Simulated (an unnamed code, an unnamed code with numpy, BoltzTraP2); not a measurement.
# LiTlF2 (invented, CuAu-ordered zincblende type): deformation potentials from strained cells

Aim: how do the band edges of LiTlF2 (invented, CuAu-ordered zincblende type) move and split under small strains? The cell was relaxed beforehand at this level; its volume lies 13.7 % under that of the starting entry.

Calculated with the unnamed code; DFT PBEsol, scalar-relativistic, plane waves, PAW.

This is a report of a sequence of runs, with most program output left out.

**1. The starting structure**

The structure is tetragonal, space group P-4m2 (No. 115). The conventional cell has a = 3.411 Å, b = 3.411 Å, c = 5.647 Å, α = 90.00°, β = 90.00°, γ = 90.00°. Nearest to Li lie 4 F at 1.94 Å. Nearest to Tl lie 4 F at 2.55 Å. Nearest to F lie 2 Li at 1.94 Å and 2 Tl at 2.55 Å. Farther neighbours and most contacts between anions are not listed.

**2. Tighter thresholds**

The runs that follow take small differences, which need a base closer to rest than an ordinary relaxation gives.

Contents of input.yaml:

```yaml
crystal:
  lattice:
    - [3.4109569079, 0.0, 0.0]
    - [0.0, 3.4109569079, 0.0]
    - [0.0, 0.0, 5.6470533782]
  atoms:
    - { symbol: Li, position: [0.0, 0.0, 0.0] }
    - { symbol: Tl, position: [0.5, 0.5, 0.5] }
    - { symbol: F, position: [0.0, 0.5, 0.1632007895] }
    - { symbol: F, position: [0.5, 0.0, 0.8367992105] }
kpoints:
  mp_grid: { grid: [8, 8, 6] }
hamiltonian:
  xc: pbesol
scf:
  occupations: { method: fixed }
output:
  forces: true
  stress: true
  eigenvalues: true
relax:
  adjacent_minimum: "off"
  f_tol: 0.001
  max_steps: 60
  cell: { stress_tol: 0.01 }
```

Launch:

```console
> dft run input.yaml --threads 2 --pin off --max-ram 5120MiB --backend cpu --events-out ev --progress --plain --runs-dir out
```

The job ended after 16 s (2 threads of Intel Xeon Platinum 8375C at 2.90GHz (Ice Lake), shared host; peak memory 0.47 GiB).

Little changed from the start: no atom moved by 0.005 Å and no cell edge by 0.1 %.

This step gave:

```yaml
free_energy: -13102.6363 eV
pressure: 0.001049 GPa
energy_per_atom: -3275.6591 eV
volume_per_atom: 16.42 Å³
vbm_k: -0.5, -0.5, -0.5
cbm_k: 0, -0.5, 0
gap_on_the_ground_state_mesh: 1.289 eV
direct_gap_on_the_ground_state_mesh: 2.261 eV
```

**3. Effective masses**

Central differences along 13 directions give the curvature at each extremum. Two step lengths are used, which the caption names.

Contents of input.yaml:

```yaml
crystal:
  lattice:
    - [3.4089695521, 0.0, 0.0]
    - [0.0, 3.4089695521, 0.0]
    - [0.0, 0.0, 5.6522116213]
  atoms:
    - { symbol: Li, position: [0.0, 0.0, 0.0] }
    - { symbol: Tl, position: [0.5, 0.5, 0.5] }
    - { symbol: F, position: [0.0, 0.5, 0.1633309012] }
    - { symbol: F, position: [0.5, 0.0, 0.8366690988] }
kpoints:
  mp_grid: { grid: [8, 8, 6] }
hamiltonian:
  xc: pbesol
scf:
  occupations: { method: gaussian, width: 0.01 }
  n_extra_bands: 10
output:
  eigenvalues: true
  eigenstates:
    kpoints:
      - [0.0, -0.5, 0.0]
      - [0.004340435, -0.5, 0.0]
      - [0.0, -0.495659565, 0.0]
      - [0.0, -0.5, 0.007196619]
      - [0.003069151, -0.496930849, 0.0]
      - [0.003069151, -0.503069151, 0.0]
      - [0.003069151, -0.5, 0.005088778]
      - [0.003069151, -0.5, -0.005088778]
      [... 98 more points cut here ...]
checkpoint:
  read: start.run
  write: ck
  compress: false
  write_wavefunctions: false
  write_every: 100000
```

Elapsed: 7.7 s, on 2 threads; peak memory 0.45 GiB; 15 s of CPU time.

This step gave:

| Quantity | Value |
| --- | --- |
| gap | 1.289 eV |
| least direct gap at the extrema | 2.261 eV |

Principal masses from central differences at 0.008 and 0.03 1/Å; none where several bands meet, where no mass tensor could be fitted or where the gap at the point is too small for a parabola. Band extrema:

```csv
band,point,k1,k2,k3,valleys in the zone,degeneracy,E - E_VBM (eV),direct gap there (eV),m1 (m_e),m2 (m_e),m3 (m_e),DOS mass of one valley (m_e),conductivity mass (m_e),non-parabolicity (1/eV)
conduction,X,0,-0.5,0,2,1,1.289,2.261,0.224,1.51,6.78,1.32,0.569,-
valence,A,-0.5,-0.5,-0.5,1,1,0,3.069,0.472,0.472,2.18,0.786,0.639,-
```

The refined gap is 1.289 eV, within a few meV of the value on the ground-state mesh. Spin–orbit coupling is left out, and with these heavy atoms it can move the edges and change the masses.

**4. Strained cell: uniform, +0.5 %**

Uniform scaling of the cell gives the volume potentials and the stiffness against it.

The cell differs from the one that the last finished run ended in (a 3.409 → 3.426 Å, b 3.409 → 3.426 Å, c 5.652 → 5.680 Å).

Contents of input.yaml:

```yaml
crystal:
  lattice:
    - [3.4260143999, 0.0, 0.0]
    - [0.0, 3.4260143999, 0.0]
    - [0.0, 0.0, 5.6804726794]
  atoms:
    - { symbol: Li, position: [0.0, 0.0, 0.0] }
    - { symbol: Tl, position: [0.5, 0.5, 0.5] }
    - { symbol: F, position: [0.0, 0.5, 0.1633309012] }
    - { symbol: F, position: [0.5, 0.0, 0.8366690988] }
kpoints:
  mp_grid: { grid: [6, 6, 4] }
hamiltonian:
  xc: pbesol
scf:
  occupations: { method: gaussian, width: 0.01 }
  n_extra_bands: 7
output:
  forces: true
  stress: true
  eigenvalues: true
  eigenstates: { kpoints: [[0.0, 0.5, 0.0], [0.5, 0.0, 0.0], [0.5, 0.5, 0.5]] }
  write_potential: true
  volumetric_format: npy
relax:
  adjacent_minimum: "off"
  f_tol: 0.002
  max_steps: 30
```

It took 8.8 s on 2 threads; peak memory 0.44 GiB.

The steps of the relaxation:

```csv
step,energy less that of the first step (eV),largest force component (eV/Å)
1,0.0000,0.0343
2,-0.0002,0.0083
3,-0.0002,0.0000
4,-0.0002,0.0000
```

Forces are held to the 8 operations that the run works with; a distortion that breaks them can't arise in this run.

The relaxed structure:

```xyz
4
Lattice="3.4260 0.0000 0.0000 0.0000 3.4260 0.0000 0.0000 0.0000 5.6805" Properties=species:S:1:pos:R:3 pbc="T T T"
Li    0.0000    0.0000    0.0000
Tl    1.7130    1.7130    2.8402
F     0.0000    1.7130    0.9334
F     1.7130    0.0000    4.7471
```

A gap read on the k-mesh alone can miss the band edges.

From the run's Fermi level; bands 1 to 15 are filled. Levels at the listed points:

```csv
k1,k2,k3,band 13 (eV),band 14 (eV),band 15 (eV),band 16 (eV),band 17 (eV),band 18 (eV)
0,0.5,0,-3.76,-3.273,-1.617,0.6817,5.63,8.121
0.5,0,0,-3.76,-3.273,-1.617,0.6817,5.63,8.121
0.5,0.5,0.5,-4.087,-3.994,-0.6816,2.433,2.433,6.506
```

The pressure is -0.49 GPa.

**5. Strained cell: uniform, -0.5 %**

The same strain reversed: the difference of the two runs gives the linear term.

The cell differs from the one that the last finished run ended in (a 3.426 → 3.392 Å, b 3.426 → 3.392 Å, c 5.680 → 5.624 Å).

input.yaml, as its differences from that of step 4:

```diff
@@ -2,5 +2,5 @@
   lattice:
-    - [3.4260143999, 0.0, 0.0]
-    - [0.0, 3.4260143999, 0.0]
-    - [0.0, 0.0, 5.6804726794]
+    - [3.3919247044, 0.0, 0.0]
+    - [0.0, 3.3919247044, 0.0]
+    - [0.0, 0.0, 5.6239505632]
   atoms:
```

Elapsed: 7.3 s, on 2 threads; peak memory 0.43 GiB.

The steps of the relaxation:

```csv
step,energy less that of the first step (eV),largest force component (eV/Å)
1,0.0000,0.0379
2,-0.0002,0.0096
3,-0.0002,0.0001
```

The run keeps the 8 symmetry operations that it works with, so distortions that break them were not tested.

Final coordinates:

```xyz
4
Lattice="3.3919 0.0000 0.0000 0.0000 3.3919 0.0000 0.0000 0.0000 5.6240" Properties=species:S:1:pos:R:3 pbc="T T T"
Li    0.0000    0.0000    0.0000
Tl    1.6960    1.6960    2.8120
F     0.0000    1.6960    0.9128
F     1.6960    0.0000    4.7111
```

From the run's Fermi level; bands 1 to 15 are filled. Levels at the listed points:

```csv
k1,k2,k3,band 13 (eV),band 14 (eV),band 15 (eV),band 16 (eV),band 17 (eV),band 18 (eV)
0,0.5,0,-3.87,-3.357,-1.617,0.6057,5.694,8.168
0.5,0,0,-3.87,-3.357,-1.617,0.6057,5.694,8.168
0.5,0.5,0.5,-4.203,-4.097,-0.6057,2.416,2.416,6.516
```

The pressure is 0.62 GPa.

From the first step to the last the energy fell by 0.000 eV, and the largest move was 0.006 Å (F4 and 1 other atom alike).

**6. Strained cell: along x, +0.5 %**

A stretch along x gives the potentials and stresses for that axis.

The cell differs from the one that the last finished run ended in (a 3.392 → 3.426 Å, b 3.392 → 3.409 Å, c 5.624 → 5.652 Å).

input.yaml, as its differences from that of step 5:

```diff
@@ -2,5 +2,5 @@
   lattice:
-    - [3.3919247044, 0.0, 0.0]
-    - [0.0, 3.3919247044, 0.0]
-    - [0.0, 0.0, 5.6239505632]
+    - [3.4260143999, 0.0, 0.0]
+    - [0.0, 3.4089695521, 0.0]
+    - [0.0, 0.0, 5.6522116213]
   atoms:
```

Wall time 12 s (2 threads); peak memory 0.47 GiB.

No atom moved by 0.005 Å in the relaxation.

From the run's Fermi level; bands 1 to 15 are filled. Levels at the listed points:

```csv
k1,k2,k3,band 13 (eV),band 14 (eV),band 15 (eV),band 16 (eV),band 17 (eV),band 18 (eV)
0,0.5,0,-3.8,-3.316,-1.61,0.6588,5.657,8.142
0.5,0,0,-3.804,-3.294,-1.622,0.6673,5.644,8.122
0.5,0.5,0.5,-4.122,-4.027,-0.6588,2.407,2.459,6.502
```

**7. Strained cell: along x, -0.5 %**

The cell differs from the one that the last finished run ended in (a 3.426 → 3.392 Å).

input.yaml, as its differences from that of step 6:

```diff
@@ -2,3 +2,3 @@
   lattice:
-    - [3.4260143999, 0.0, 0.0]
+    - [3.3919247044, 0.0, 0.0]
     - [0.0, 3.4089695521, 0.0]
```

Elapsed: 11 s, on 2 threads; peak memory 0.47 GiB; 21 s of CPU time.

Hardly anything moved in the relaxation; the energy changed by under 0.2 meV an atom.

From the run's Fermi level; bands 1 to 15 are filled. Levels at the listed points:

```csv
k1,k2,k3,band 13 (eV),band 14 (eV),band 15 (eV),band 16 (eV),band 17 (eV),band 18 (eV)
0,0.5,0,-3.824,-3.308,-1.62,0.6334,5.671,8.152
0.5,0,0,-3.82,-3.33,-1.607,0.6248,5.684,8.172
0.5,0.5,0.5,-4.15,-4.058,-0.6248,2.394,2.447,6.524
```

**8. Strained cell: along z, +0.5 %**

A stretch along z gives the potentials and stresses for that axis.

The cell differs from the one that the last finished run ended in (a 3.392 → 3.409 Å, c 5.652 → 5.680 Å).

input.yaml, as its differences from that of step 7:

```diff
@@ -2,5 +2,5 @@
   lattice:
-    - [3.3919247044, 0.0, 0.0]
+    - [3.4089695521, 0.0, 0.0]
     - [0.0, 3.4089695521, 0.0]
-    - [0.0, 0.0, 5.6522116213]
+    - [0.0, 0.0, 5.6804726794]
   atoms:
```

Elapsed: 7.6 s, on 2 threads; peak memory 0.44 GiB; 14 s of CPU time.

From the run's Fermi level; bands 1 to 15 are filled. Levels at the listed points:

```csv
k1,k2,k3,band 13 (eV),band 14 (eV),band 15 (eV),band 16 (eV),band 17 (eV),band 18 (eV)
0,0.5,0,-3.779,-3.286,-1.615,0.6479,5.657,8.152
0.5,0,0,-3.779,-3.286,-1.615,0.6479,5.657,8.152
0.5,0.5,0.5,-4.115,-4.024,-0.6479,2.42,2.42,6.528
```

**9. Strained cell: along z, -0.5 %**

The opposite sign, so that central differences cancel the even orders.

The cell differs from the one that the last finished run ended in (c 5.680 → 5.624 Å).

input.yaml, as its differences from that of step 8:

```diff
@@ -4,3 +4,3 @@
     - [0.0, 3.4089695521, 0.0]
-    - [0.0, 0.0, 5.6804726794]
+    - [0.0, 0.0, 5.6239505632]
   atoms:
```

Wall time 7.4 s (2 threads); peak memory 0.44 GiB; 14 s of CPU time.

From the run's Fermi level; bands 1 to 15 are filled. Levels at the listed points:

```csv
k1,k2,k3,band 13 (eV),band 14 (eV),band 15 (eV),band 16 (eV),band 17 (eV),band 18 (eV)
0,0.5,0,-3.849,-3.342,-1.619,0.6401,5.668,8.139
0.5,0,0,-3.849,-3.342,-1.619,0.6401,5.668,8.139
0.5,0.5,0.5,-4.174,-4.065,-0.6401,2.43,2.43,6.493
```

**10. Deformation potentials**

Levels of different cells share no zero. Differences between bands need none; single edges are taken against the potential at the nuclei and a deep semicore band.

This step: DFT PBEsol, scalar-relativistic, plane waves, PAW (unnamed code with numpy post-processing).

This step gave:

```yaml
modulus_for_uniform_scaling_voigt: 36.8 GPa
conduction_volume_potential: 4.409 eV, from the deepest semicore band
valence_volume_potential: -0.655 eV, from the deepest semicore band
longitudinal_constants: 52.4, 52.4, 57.1 GPa, along x, y and z of the run's Cartesian frame, ions relaxed
effective_acoustic_potentials: 4.59, 0.85 eV, electrons and holes, as the scattering model takes them: the volume part, with a shear part where a uniaxial potential or b and d were obtained; below cubic symmetry the r.m.s. over the strain directions that were run, each counted once
bulk_modulus: 34.2 GPa
volume_deformation_potential_of_the_gap: 5.063 eV, dE_gap/dlnV
pressure_coefficient_of_the_gap: -199.4 meV/GPa
```

Central differences at +-0.005; hydro per unit volume strain; mean over a degenerate set; potential at the nuclei: smooth potential under a Gaussian of 0.2 Å, mean over atoms; neither reference gives absolute potentials. Deformation, by row:

```csv
strain,band,point,kx (Å⁻¹),ky (Å⁻¹),kz (Å⁻¹),"dE/d(strain), from the electrostatic potential at the nuclei (eV)",the same from the deepest semicore band (eV),lowest branch less the mean (eV),highest branch less the mean (eV)
hydro,conduction,X,0,-0.922,0,1.408,4.409,-,-
hydro,valence,A,-0.922,-0.922,-0.556,-3.655,-0.655,-,-
xx,conduction,X,0,-0.922,0,2.172,5.563,-,-
xx,conduction,X,-0.922,0,0,3.878,7.269,-,-
xx,valence,A,-0.922,-0.922,-0.556,-3.778,-0.387,-,-
zz,conduction,X,0,-0.922,0,-1.806,0.419,-,-
zz,valence,A,-0.922,-0.922,-0.556,-3.366,-1.142,-,-
```

One per cent more volume, by uniform scaling, moves the gap of 1.29 eV by +51 meV.

**11. Summary of results**

| Item | Value |
| --- | --- |
| modulus for uniform scaling (Voigt) | 36.8 GPa |
| conduction volume potential | 4.409 eV, from the deepest semicore band |
| valence volume potential | -0.655 eV, from the deepest semicore band |
| longitudinal constants | 52.4, 52.4, 57.1 GPa, along x, y and z of the run's Cartesian frame, ions relaxed |
| effective acoustic potentials | 4.59, 0.85 eV, electrons and holes, as the scattering model takes them: the volume part, with a shear part where a uniaxial potential or b and d were obtained; below cubic symmetry the r.m.s. over the strain directions that were run, each counted once |
| bulk modulus | 34.2 GPa |
| volume deformation potential of the gap | 5.063 eV, dE_gap/dlnV |
| pressure coefficient of the gap | -199.4 meV/GPa |

What this shows: The gap changes by 5.06 eV per unit of uniform volume strain, and by -199 meV per GPa of hydrostatic pressure. Uniform shrinking of the cell narrows the gap. Pressure strains the axes unevenly, so the pressure coefficient follows from the strain along each axis and is not the volume potential over the bulk modulus. Differences between bands need no reference. Shifts of a single edge depend on the reference, and neither one used here is absolute. Spin–orbit coupling is left out, which can shift and split bands of the heavier elements. The structure was built on a prototype and is not known to exist; its stability against other structures was not tested. Heavy hole masses rest on level differences of a few meV, which the changing plane-wave count disturbs at this cutoff; they can be off by a quarter. Below cubic symmetry pressure strains the axes unequally, so the pressure coefficient is built from the potentials along the axes and differs from −a/B.

[Launcher and loader lines and one remark on files are left out of these logs.]

[Logs are printed without paths, hosts, clocks, repeated set-up lines and the standing remarks that a program may print on its own settings, such as how far it seeks lower states.]

[Hosts, paths, dates, database ids (printed as entryN), source tags and the programs' standing remarks are cut or masked in the printed files.]
